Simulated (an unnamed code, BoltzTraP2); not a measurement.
# Band extrema and thermoelectric coefficients of RbCuCl2 (invented, alpha-NaFeO2 type)

Aim: where do the bands of RbCuCl2 (invented, alpha-NaFeO2 type) have their extrema, how heavy are electrons and holes, and what Seebeck coefficient follows?

Method: DFT LDA, scalar-relativistic, plane waves, PAW, in the unnamed code.

### 1. The structure

It takes space group R-3m (No. 166, trigonal). Conventional cell: a = 4.179 Å, b = 4.179 Å, c = 20.473 Å, α = 90.00°, β = 90.00°, γ = 120.00°. Nearest to Rb lie 6 Cl at 2.95 to 2.96 Å. Cu has 6 Cl at 2.95 to 2.96 Å nearest. Nearest to Cl lie 3 Rb at 2.95 to 2.96 Å and 3 Cu at 2.95 to 2.96 Å. Farther neighbours and most contacts between anions are not listed.

### 2. A first look on a coarse mesh

A coarse mesh with broad smearing shows cheaply whether there is a gap and how far the cell is from rest. The later settings follow from it.

input.yaml reads:

```yaml
crystal:
  lattice:
    - [2.089501, 1.206374, 6.82428]
    - [-2.089501, 1.206374, 6.82428]
    - [0.0, -2.412747, 6.82428]
  atoms:
    - { symbol: Rb, position: [1.0, 0.0, 0.0] }
    - { symbol: Cu, position: [0.5, 0.5, 0.5] }
    - { symbol: Cl, position: [0.25, 0.25, 0.25] }
    - { symbol: Cl, position: [0.75, 0.75, 0.75] }
kpoints:
  mp_grid: { grid: [6, 6, 6] }
hamiltonian:
  xc: lda
scf:
  occupations: { method: gaussian, width: 0.1 }
output:
  forces: true
  stress: true
  eigenvalues: true
```

Run with:

```console
$ dft run input.yaml --threads 2 --pin off --max-ram 5120MiB --backend cpu --events-out ev --progress --plain --runs-dir out
```

Numbers of over 12 decimals in the logs are rounded to 6 here.

The program printed:

```text
basis.fft_grid_basis auto: the FFT boxes are laid along the combinations [[1, 0, -1], [0, 1, -1], [0, 0, 1]] of the cell's own vectors, 4.179, 4.179 and 7.238 Å long. The dense box has 30×30×50 points. Along the cell's own vectors, as sized, it would have 50×50×50, 2.78 times as many. Of the 12 symmetry operations that the crystal satisfies within crystal.symmetry.tolerance (time reversal apart; of a slab, those that [...]
Engine: dft, aarch64-unknown-linux-gnu
Pseudopotentials: kind: paw
Pseudopotential: Rb, paw, valence charge 9, recommended cutoff 420 eV (normal), Rb.paw
Pseudopotential: Cu, paw, valence charge 19, recommended cutoff 420 eV (normal), Cu.paw
Pseudopotential: Cl, paw, valence charge 7, recommended cutoff 420 eV (normal), Cl.paw
Functional definition: SPW92
  exchange = slater_x
  correlation = pw_c
Crystal: 4 atoms, lattice volume = 103.213 Å³
Basis set: ecut = 420 eV, 1973 PW (Γ), FFT grids on a1−a3, a2−a3, a3
Bands: 26, of which v1, the nominal top of the filled ones, is band 21 counted from 1 (20 counted from 0)
Symmetry: 12 space group operations
Space group: R-3m (ITA 166), of the structure as read, at distance tolerance 4.7e-5 Å
k-points: 32 of 216
Non-local potential: Rb, projectors of the file, l = 0: 3, l = 1: 2, l = 2: 2
Non-local potential: Cu, projectors of the file, l = 0: 3, l = 1: 2, l = 2: 3, l = 3: 1
Non-local potential: Cl, projectors of the file, l = 0: 2, l = 1: 2, l = 2: 2
PAW form: soft (Blöchl's): semilocal exchange-correlation on the pseudo side does not see the compensation charge
PAW frozen core: Rb, regenerated for the run's functional, and the local potential with it (the file was generated under x = pbe(κ = 0.804, μ = 0.219515), c = pbe(β = 0.066725))
PAW frozen core: Cu, regenerated for the run's functional, and the local potential with it (the file was generated under x = pbe(κ = 0.804, μ = 0.219515), c = pbe(β = 0.066725))
PAW frozen core: Cl, regenerated for the run's functional, and the local potential with it (the file was generated under x = pbe(κ = 0.804, μ = 0.219515), c = pbe(β = 0.066725))
PAW one-centre angular grid: Rb, 110 points (default); XC on 64 Gauss nodes
PAW one-centre angular grid: Cu, 590 points (default); XC on 64 Gauss nodes
PAW one-centre angular grid: Cl, 110 points (default); XC on 64 Gauss nodes
Initial density: superposition of atomic densities (neutral atoms: chi_scale 0, normalization atom), corrected by the library's trained network
Initial wavefunctions: pseudopotential atomic-orbital guess
Functional: x = slater, c = lda
SCF iter   1: F=—  HF=-11817.398819 eV  |F-HF|=—  |Δ(HF+E_count)|=         —  Δρ=8.64e-3  dr2=8.60e-2  ethr=1.77e-3  ⟨swp⟩=6.7  Hψ=4025  notcnv=0
preconditioner: auto → Resta (q_TF=auto, 2.349 Å⁻¹)  ε∞=5.5  [insulator: Δε(μ)=1.063 eV  Ē_g=9.798 eV  σ=0.100 eV  W_gap=1.00  n_scr=28 (ndim 8)  ℏωp=20.7 eV  f_vac=0.058  D(μ)=0.00/eV (n_scr^D=0)  ε∞_Penn≈5.5]
SCF iter   2: F=—  HF=-11817.377522 eV  |F-HF|=—  |Δ(HF+E_count)|=   2.13e-2  Δρ=3.67e-3  dr2=1.86e-2  ethr=2.05e-4  ⟨swp⟩=2.2  Hψ=1411  notcnv=0  defer=1
SCF iter   3: F=—  HF=-11817.375132 eV  |F-HF|=—  |Δ(HF+E_count)|=   2.39e-3  Δρ=4.51e-3  dr2=1.07e-2  ethr=4.43e-5  ⟨swp⟩=2.1  Hψ=1544  notcnv=0
automatic band count: iteration 3 solves 25 bands in place of 26: the levels show a gap, and the empty bands left out lie too high to hold charge; the band table lists the bands solved (type scf.n_extra_bands for more)
SCF iter   4: F=—  HF=-11817.371848 eV  |F-HF|=—  |Δ(HF+E_count)|=   3.28e-3  Δρ=8.47e-4  dr2=5.94e-4  ethr=2.54e-5  ⟨swp⟩=2.0  Hψ=1505  notcnv=0
SCF iter   5: F=—  HF=-11817.371745 eV  |F-HF|=—  |Δ(HF+E_count)|=   1.03e-4  Δρ=1.46e-4  dr2=2.01e-5  ethr=1.42e-6  ⟨swp⟩=2.4  Hψ=1332  notcnv=0
SCF iter   6: F=—  HF=-11817.371758 eV  |F-HF|=—  |Δ(HF+E_count)|=   1.31e-5  Δρ=3.12e-5  dr2=1.19e-6  ethr=4.79e-8  ⟨swp⟩=2.2  Hψ=1147  notcnv=0
SCF iter   7: F=—  HF=-11817.371759 eV  |F-HF|=—  |Δ(HF+E_count)|=   6.44e-7  Δρ=1.45e-5  dr2=1.64e-7  ethr=2.84e-9  ⟨swp⟩=2.2  Hψ=1059  notcnv=0
SCF iter   8: F=-11817.371759 eV  HF=-11817.371759 eV  |F-HF|=6.69e-10  |Δ(HF+E_count)|=   3.88e-8  Δρ=2.13e-6  dr2=4.05e-9  ethr=2.38e-10  ⟨swp⟩=5.1  Hψ=3295  notcnv=0
SCF 1 converged in 8 iterations: F = -11817.371759 eV  dr2 = 4.05e-9
  greatest PAW one-centre occupation: 1.001 electrons in one spin orbital (limit 2), on the Cu atom at site 1 (counted from 0), in its partial waves of l = 1
SCF converged after 8 iterations
Free energy (F): -11817.371759 eV
Harris-Foulkes:  -11817.371759 eV  (|F-HF|=6.69e-10)
Internal energy: -11817.371759 eV  (E = F + TS)
E sigma→0 (E₀):  -11817.371759 eV
Fermi energy:    4.894142 eV
--- Per-component energies (eV) ---
  E_band       = -638.375335
  E_kinetic    = 816.840937
  E_local      = -7135.263936  (includes V_loc(G=0)·N_el)
  E_nonlocal   = 658.942781
  E_hartree    = 3020.790258
  E_xc         = -425.185728
  E_vxc        = -488.528204  (∫ρ·V_xc dr)
  E_paw        = -5390.860962  (= ΣΔE_a)
  E_vpaw       = -531.952883  (= ΣTr[D̂ρ^β])
  E_aug_tail   = 0.000441  (compensation charges beyond the density's cutoff)
  E_ewald      = -3363.737453
  E_core_change = 1.101903  (= ΣΔE_core)
  E_smearing   = -0.000000  (= −TS)
  E_closure    = -0.000000  (closes the sum)
  Σ components = -11817.371759   (vs F -11817.371759, Δ=0.00e0)
--- Forces (eV/Å), atoms counted from 1 ---
  atom   1  Rb     0.00000000    -0.00000000     0.00000000
  atom   2  Cu    -0.00000000     0.00000000    -0.00000000
  atom   3  Cl     0.00000000    -0.00000004    -1.74939161
  atom   4  Cl     0.00000000     0.00000004     1.74939161
  max |Σ_I F_I| component: 2.22e-16 eV/Å
--- Stress (GPa, compression-positive) ---
       -1.937075       0.000000       0.000000
        0.000000      -1.937075      -0.000000
        0.000000      -0.000000      -3.039322
  P = ⅓ Tr σ = -2.3045 GPa (-23.045 kbar)
--- Band table (eV; the first three rows and the last of 32) ---
  k-point 0: bands = [... 17 lower, 3.9902, 3.9902, 4.2347, 4.2347, 5.4101, 9.0054, 10.6646, 11.1557]
  k-point 1: bands = [... 17 lower, 4.0304, 4.0368, 4.2543, 4.2875, 5.9897, 9.1733, 10.4081, 10.6540]
  k-point 2: bands = [... 17 lower, 4.0803, 4.0950, 4.2914, 4.3047, 6.6132, 9.0499, 10.1369, 10.9626]
  k-point 31: bands = [... 17 lower, 3.9943, 3.9943, 4.3179, 4.3179, 6.3044, 8.2204, 10.3079, 10.8221]
```

The job ended after 1.9 s (2 threads of Arm Neoverse V2, shared host; peak memory 0.38 GiB; 3.7 s of CPU time).

Numbers from this step:

- free energy: -11817.3718 eV
- pressure: -2.304 GPa
- energy per atom: -2954.3429 eV
- volume per atom: 25.80 Å³
- VBM k: 0, 0, -0.5
- CBM k: 0, 0, 0
- gap on the ground-state mesh: 1.058 eV
- direct gap on the ground-state mesh: 1.175 eV

Force by atom:

| atom | x (eV/Å) | y (eV/Å) | z (eV/Å) | size |
| --- | --- | --- | --- | --- |
| Rb1 | 0.00 | 0.00 | 0.00 | 0.00 |
| Cu2 | 0.00 | 0.00 | 0.00 | 0.00 |
| Cl3 | 0.00 | 0.00 | -1.75 | 1.75 |
| Cl4 | 0.00 | 0.00 | 1.75 | 1.75 |

The cell starts stretched (-2.3 GPa), and the mesh shows a gap of 1.06 eV.

### 3. Rough relaxation

The start is far from rest, so a rough relaxation on the coarse mesh comes first.

input.yaml, as its differences from that of step 2:

```diff
@@ -20 +20,6 @@
   eigenvalues: true
+relax:
+  adjacent_minimum: "off"
+  f_tol: 0.05
+  max_steps: 80
+  cell: { stress_tol: 0.5 }
```

The program printed:

```text
[...]
Crystal: 4 atoms, lattice volume = 103.213 Å³
Basis set: ecut = 420 eV, 1973 PW (Γ), FFT grids on a1−a3, a2−a3, a3
Bands: 26, of which v1, the nominal top of the filled ones, is band 21 counted from 1 (20 counted from 0)
Symmetry: 12 space group operations
[...]
k-points: 32 of 216
[...]
SCF iter   1: F=—  HF=-11817.398819 eV  |F-HF|=—  |Δ(HF+E_count)|=         —  Δρ=8.64e-3  dr2=8.60e-2  ethr=1.77e-3  ⟨swp⟩=6.7  Hψ=4025  notcnv=0
[...]
SCF iter   8: F=-11817.371759 eV  HF=-11817.371759 eV  |F-HF|=1.02e-9  |Δ(HF+E_count)|=   4.11e-8  Δρ=2.04e-6  dr2=3.73e-9  ethr=2.38e-10  ⟨swp⟩=9.1  Hψ=3691  notcnv=0
SCF 1 converged in 8 iterations: F = -11817.371759 eV  dr2 = 3.73e-9
[...]
relax step   1: F+E_penalty+E_count = -11817.37175910 eV  Δ(F+E_penalty+E_count) = +0.000e0 eV  max|allowed force component| = 1.749e0 eV/Å  Δτ_max = 0.0000 Å  P = -2.304 GPa  Ω = 103.213 Å³  (8 SCF iters, dr2 threshold 1.00e-7 eV, accepted)
Crystal: 4 atoms, lattice volume = 100.896 Å³
Basis set: ecut = 420 eV, 1937 PW (Γ), FFT grids on a1−a3, a2−a3, a3
[...]
iter 1 solved again at ethr=2.24e-4 eV; its pass at ethr=3.10e-3 eV (dr2=9.40e-2 eV) is discarded
[...]
SCF iter   7: F=-11817.988570 eV  HF=-11817.988570 eV  |F-HF|=5.93e-8  |Δ(HF+E_count)|=   1.93e-7  Δρ=1.05e-5  dr2=8.28e-8  ethr=9.52e-10  ⟨swp⟩=8.8  Hψ=3800  notcnv=0
SCF 2 converged in 7 iterations: F = -11817.988570 eV  dr2 = 8.28e-8
relax step   2: F+E_penalty+E_count = -11817.98857025 eV  Δ(F+E_penalty+E_count) = -6.168e-1 eV  max|allowed force component| = 1.204e0 eV/Å  Δτ_max = 0.1934 Å  P = -3.772 GPa  Ω = 100.896 Å³  energy of the carried Pulay correction = +2.588e-4 eV  (7 SCF iters, dr2 threshold 4.00e-7 eV, accepted)
Crystal: 4 atoms, lattice volume = 93.864 Å³
Basis set: ecut = 420 eV, 1853 PW (Γ), FFT grids on a1−a3, a2−a3, a3
[...]
SCF iter   8: F=-11818.498990 eV  HF=-11818.498990 eV  |F-HF|=1.20e-9  |Δ(HF+E_count)|=   6.52e-8  Δρ=2.70e-6  dr2=8.73e-9  ethr=9.52e-10  ⟨swp⟩=4.5  Hψ=2853  notcnv=0
SCF 3 converged in 8 iterations: F = -11818.498990 eV  dr2 = 8.73e-9
[...]
relax step   3: F+E_penalty+E_count = -11818.49898990 eV  Δ(F+E_penalty+E_count) = -5.104e-1 eV  max|allowed force component| = 5.494e-1 eV/Å  Δτ_max = 0.1949 Å  P = -3.045 GPa  Ω = 93.864 Å³  energy of the carried Pulay correction = +1.082e-3 eV  (8 SCF iters, dr2 threshold 4.00e-7 eV, accepted)
[...]
relax step   4: F+E_penalty+E_count = -11818.55405918 eV  Δ(F+E_penalty+E_count) = -5.507e-2 eV  max|allowed force component| = 8.342e-1 eV/Å  Δτ_max = 0.1905 Å  P = +2.397 GPa  Ω = 83.601 Å³  energy of the carried Pulay correction = +2.395e-3 eV  (8 SCF iters, dr2 threshold 4.00e-7 eV, accepted)
[...]
relax step   5: F+E_penalty+E_count = -11818.63980181 eV  Δ(F+E_penalty+E_count) = -8.574e-2 eV  max|allowed force component| = 9.750e-2 eV/Å  Δτ_max = 0.1103 Å  P = -0.821 GPa  Ω = 87.976 Å³  energy of the carried Pulay correction = +1.818e-3 eV  (8 SCF iters, dr2 threshold 4.00e-7 eV, accepted)
[...]
relax step   6: F+E_penalty+E_count = -11818.64926121 eV  Δ(F+E_penalty+E_count) = -9.459e-3 eV  max|allowed force component| = 3.551e-2 eV/Å  Δτ_max = 0.0061 Å  P = -0.243 GPa  Ω = 86.729 Å³  energy of the carried Pulay correction = +1.979e-3 eV  (6 SCF iters, dr2 threshold 4.00e-7 eV, accepted)
[...]
SCF iter   5: F=-11818.647427 eV  HF=-11818.647427 eV  |F-HF|=1.66e-10  |Δ(HF+E_count)|=   8.29e-8  Δρ=3.94e-6  dr2=2.42e-9  ethr=9.52e-12  ⟨swp⟩=5.9  Hψ=3639  notcnv=0
SCF 7 converged in 5 iterations: F = -11818.647427 eV  dr2 = 2.42e-9
relax step   7: F+E_penalty+E_count = -11818.64742703 eV  Δ(F+E_penalty+E_count) = +1.834e-3 eV  max|allowed force component| = 3.539e-2 eV/Å  Δτ_max = 0.0000 Å  P = -0.247 GPa  Ω = 86.729 Å³  stress off target by 3.51e-1 GPa  SCF on the basis re-selected at this cell (its energy is not comparable with the rows above)  (5 SCF iters)
basis re-selected at this cell: Δ(F+E_penalty+E_count) = +1.834e-3 eV, ΔP = -0.004 GPa vs the last step (what re-selecting the basis moved, of the pressure what is left beyond the Pulay correction that the steps carried, after the strain that the cell walked since its last selection, with what the two solves' SCF thresholds leave and, on support functions, any second-order correction that the steps lacked; it is no measure of the basis error at this ecutwfc). The dense FFT grid was sized anew with the basis: this SCF ran on 27×27×48 points, the steps before it on 30×30×50, so part of this shift can come from that change (see relax.cell in the input reference). [rest of the remark cut]
SCF converged after 5 iterations
Free energy (F): -11818.647427 eV
[...]
Internal energy: -11818.647427 eV  (E = F + TS)
E sigma→0 (E₀):  -11818.647427 eV
Fermi energy:    7.994902 eV
[...]
--- Forces (eV/Å), atoms counted from 1 ---
  atom   1  Rb     0.00000000     0.00000000     0.00000000
  atom   2  Cu    -0.00000000    -0.00000000    -0.00000000
  atom   3  Cl     0.00000000    -0.00000000    -0.03538594
  atom   4  Cl     0.00000000     0.00000000     0.03538594
  max |Σ_I F_I| component: 6.94e-18 eV/Å
--- Stress (GPa, compression-positive) ---
       -0.350549       0.000000      -0.000000
        0.000000      -0.350549       0.000000
       -0.000000       0.000000      -0.039036
  P = ⅓ Tr σ = -0.2467 GPa (-2.467 kbar)
--- Band table (eV; the first three rows and the last of 32) ---
  k-point 0: bands = [... 17 lower, 6.2108, 6.3847, 7.2286, 7.2286, 8.6736, 11.0990, 11.1086, 13.1107, ... 1 higher]
  k-point 1: bands = [... 17 lower, 6.3257, 6.4571, 7.0703, 7.1885, 9.6182, 11.2544, 11.4914, 12.8933, ... 1 higher]
  k-point 2: bands = [... 17 lower, 6.4058, 6.4197, 6.9678, 7.2019, 10.5883, 10.7985, 12.0594, 13.3547, ... 1 higher]
  k-point 31: bands = [... 17 lower, 6.2172, 6.3824, 7.3104, 7.3104, 10.1572, 10.1857, 10.6809, 13.0512, ... 1 higher]
--- Relaxed structure (6 steps of the walk, 6 accepted, 1 SCFs on fresh bases) ---
  F+E_penalty+E_count = -11818.64742703 eV   max|allowed force component| = 3.539e-2 eV/Å   (the final SCF, on the basis selected at the relaxed cell)
  cell:  # Å, volume = 86.7295 Å³
    - [1.937871, 1.118830, 6.666938]
    - [-1.937871, 1.118830, 6.666938]
    - [0, -2.237660, 6.666938]
  atoms:
    - { symbol: Rb, position: [1.0, 5.551115123125783e-17, -5.551115123125783e-17] }
    - { symbol: Cu, position: [0.5, 0.5, 0.500000] }
    - { symbol: Cl, position: [0.226820, 0.226820, 0.226820] }
    - { symbol: Cl, position: [0.773180, 0.773180, 0.773180] }
```

Run time: 16 s. Hardware: 2 threads; peak memory 0.4 GiB.

Step by step:

| step | energy less that of the first step (eV) | largest force component (eV/Å) | pressure (GPa) | volume (Å³) |
| --- | --- | --- | --- | --- |
| 1 | 0.0000 | 1.7494 | -2.30 | 103.21 |
| 2 | -0.6168 | 1.2035 | -3.77 | 100.90 |
| 3 | -1.1272 | 0.5494 | -3.05 | 93.86 |
| 4 | -1.1823 | 0.8342 | 2.40 | 83.60 |
| 5 | -1.2680 | 0.0975 | -0.82 | 87.98 |
| 6 | -1.2775 | 0.0355 | -0.24 | 86.73 |
| 7* | -1.2757 | 0.0354 | -0.25 | 86.73 |

Relaxation steps marked * repeat the geometry before them on a plane-wave basis chosen anew for their cell, so energy and pressure can jump there.

The run keeps the 12 symmetry operations that it works with, so distortions that break them were not tested.

| conventional cell, symmetrised | before | after | change |
| --- | --- | --- | --- |
| a (Å) | 4.179 | 3.876 | -7.3 % |
| b (Å) | 4.179 | 3.876 | -7.3 % |
| c (Å) | 20.473 | 20.001 | -2.3 % |
| volume (Å³/atom) | 25.80 | 21.68 | -16.0 % |

The atoms that moved most (Å, as changes of fractional coordinates times the final cell):

| atom | dx | dy | dz | length |
| --- | --- | --- | --- | --- |
| Cl3 | 0.000 | 0.000 | -0.464 | 0.464 |
| Cl4 | 0.000 | 0.000 | 0.464 | 0.464 |

Final coordinates:

```cif
data_structure
_symmetry_space_group_name_H-M 'P 1'
_symmetry_Int_Tables_number 1
_cell_length_a 7.0324
_cell_length_b 7.0324
_cell_length_c 7.0324
_cell_angle_alpha 31.991
_cell_angle_beta 31.991
_cell_angle_gamma 31.991
_cell_volume 86.73
loop_
_atom_site_label
_atom_site_type_symbol
_atom_site_fract_x
_atom_site_fract_y
_atom_site_fract_z
_atom_site_occupancy
Rb1 Rb 0.00000 0.00000 0.00000 1
Cu2 Cu 0.50000 0.50000 0.50000 1
Cl3 Cl 0.22682 0.22682 0.22682 1
Cl4 Cl 0.77318 0.77318 0.77318 1
```

This step gave:

| Item | Value |
| --- | --- |
| free energy | -11818.6474 eV |
| pressure | -0.2467 GPa |
| energy per atom | -2954.6619 eV |
| volume per atom | 21.68 Å³ |
| VBM k | -0.5, -0.5, -0.5 |
| gap on the ground-state mesh | 1.363 eV |
| direct gap on the ground-state mesh | 1.445 eV |

The relaxation ends with a largest force component of 0.035 eV/Å and a pressure of -0.25 GPa.

### 4. Relaxation

Band edges move by tens of meV for each per cent of volume, so cell and ions are relaxed before anything is read from the bands.

input.yaml reads:

```yaml
crystal:
  lattice:
    - [1.9378708938, 1.118830445, 6.6669383441]
    - [-1.9378708938, 1.118830445, 6.6669383441]
    - [0.0, -2.2376604016, 6.666938426]
  atoms:
    - { symbol: Rb, position: [1.0, 0.0, 0.0] }
    - { symbol: Cu, position: [0.5, 0.5, 0.5] }
    - { symbol: Cl, position: [0.2268202607, 0.2268202607, 0.2268202607] }
    - { symbol: Cl, position: [0.7731797393, 0.7731797393, 0.7731797393] }
kpoints:
  mp_grid: { grid: [9, 9, 9] }
hamiltonian:
  xc: lda
scf:
  occupations: { method: gaussian, width: 0.02 }
output:
  forces: true
  stress: true
  eigenvalues: true
relax:
  adjacent_minimum: "off"
  f_tol: 0.005
  max_steps: 80
  cell: { stress_tol: 0.05 }
```

The program printed:

```text
[...]
Crystal: 4 atoms, lattice volume = 86.729 Å³
Basis set: ecut = 420 eV, 1733 PW (Γ), FFT grids on a1−a3, a2−a3, a3
Bands: 26, of which v1, the nominal top of the filled ones, is band 21 counted from 1 (20 counted from 0)
Symmetry: 12 space group operations
[...]
k-points: 85 of 729
[...]
--- Relaxed structure (4 steps of the walk, 4 accepted, 1 SCFs on fresh bases) ---
[...]
cell:  # Å, volume = 86.2147 Å³
    - [1.927896, 1.113072, 6.696123]
    - [-1.927896, 1.113072, 6.696123]
    - [0, -2.226143, 6.696123]
  atoms:
    - { symbol: Rb, position: [1.0, 0.0, -5.551115123125783e-17] }
    - { symbol: Cu, position: [0.5, 0.5, 0.500000] }
    - { symbol: Cl, position: [0.226626, 0.226626, 0.226626] }
    - { symbol: Cl, position: [0.773374, 0.773374, 0.773374] }
[key lines of the parts left out:]
SCF converged after 6 iterations
Free energy (F): -11818.648714 eV
Fermi energy:    8.092061 eV
P = ⅓ Tr σ = 0.0061 GPa (0.061 kbar)
```

It took 21 s on 2 threads; peak memory 0.46 GiB.

Relaxation path:

| step | energy less that of the first step (eV) | largest force component (eV/Å) | pressure (GPa) | volume (Å³) |
| --- | --- | --- | --- | --- |
| 1 | 0.0000 | 0.0356 | -0.25 | 86.73 |
| 2 | -0.0008 | 0.0105 | -0.13 | 86.49 |
| 3 | -0.0011 | 0.0080 | 0.02 | 86.18 |
| 4 | -0.0011 | 0.0039 | 0.01 | 86.21 |
| 5* | -0.0011 | 0.0039 | 0.01 | 86.21 |

Relaxation steps marked * repeat the geometry before them on a plane-wave basis chosen anew for their cell, so energy and pressure can jump there.

The run keeps the 12 symmetry operations that it works with, so distortions that break them were not tested.

| conventional cell, symmetrised | before | after | change |
| --- | --- | --- | --- |
| a (Å) | 3.876 | 3.856 | -0.5 % |
| b (Å) | 3.876 | 3.856 | -0.5 % |
| c (Å) | 20.001 | 20.088 | +0.4 % |
| volume (Å³/atom) | 21.68 | 21.55 | -0.6 % |

Final coordinates:

```cif
data_structure
_symmetry_space_group_name_H-M 'P 1'
_symmetry_Int_Tables_number 1
_cell_length_a 7.0565
_cell_length_b 7.0565
_cell_length_c 7.0565
_cell_angle_alpha 31.711
_cell_angle_beta 31.711
_cell_angle_gamma 31.711
_cell_volume 86.21
loop_
_atom_site_label
_atom_site_type_symbol
_atom_site_fract_x
_atom_site_fract_y
_atom_site_fract_z
_atom_site_occupancy
Rb1 Rb 0.00000 0.00000 0.00000 1
Cu2 Cu 0.50000 0.50000 0.50000 1
Cl3 Cl 0.22663 0.22663 0.22663 1
Cl4 Cl 0.77337 0.77337 0.77337 1
```

This step gave:

```yaml
free_energy: -11818.6487 eV
pressure: 0.006103 GPa
energy_per_atom: -2954.6622 eV
volume_per_atom: 21.55 Å³
vbm_k: 0.4444, 0.4444, 0.4444
gap_on_the_ground_state_mesh: 1.360 eV
direct_gap_on_the_ground_state_mesh: 1.438 eV
```

The relaxation ends with a largest force component of 0.0039 eV/Å and a pressure of 0.01 GPa.

(Continued in part 2 of 3.)

[Launcher and loader lines and one remark on files are left out of these logs.]

[Logs are printed without paths, hosts, clocks, repeated set-up lines and the standing remarks that a program may print on its own settings, such as how far it seeks lower states.]

[Hosts, paths, dates, database ids (printed as entryN), source tags and the programs' standing remarks are cut or masked in the printed files.]
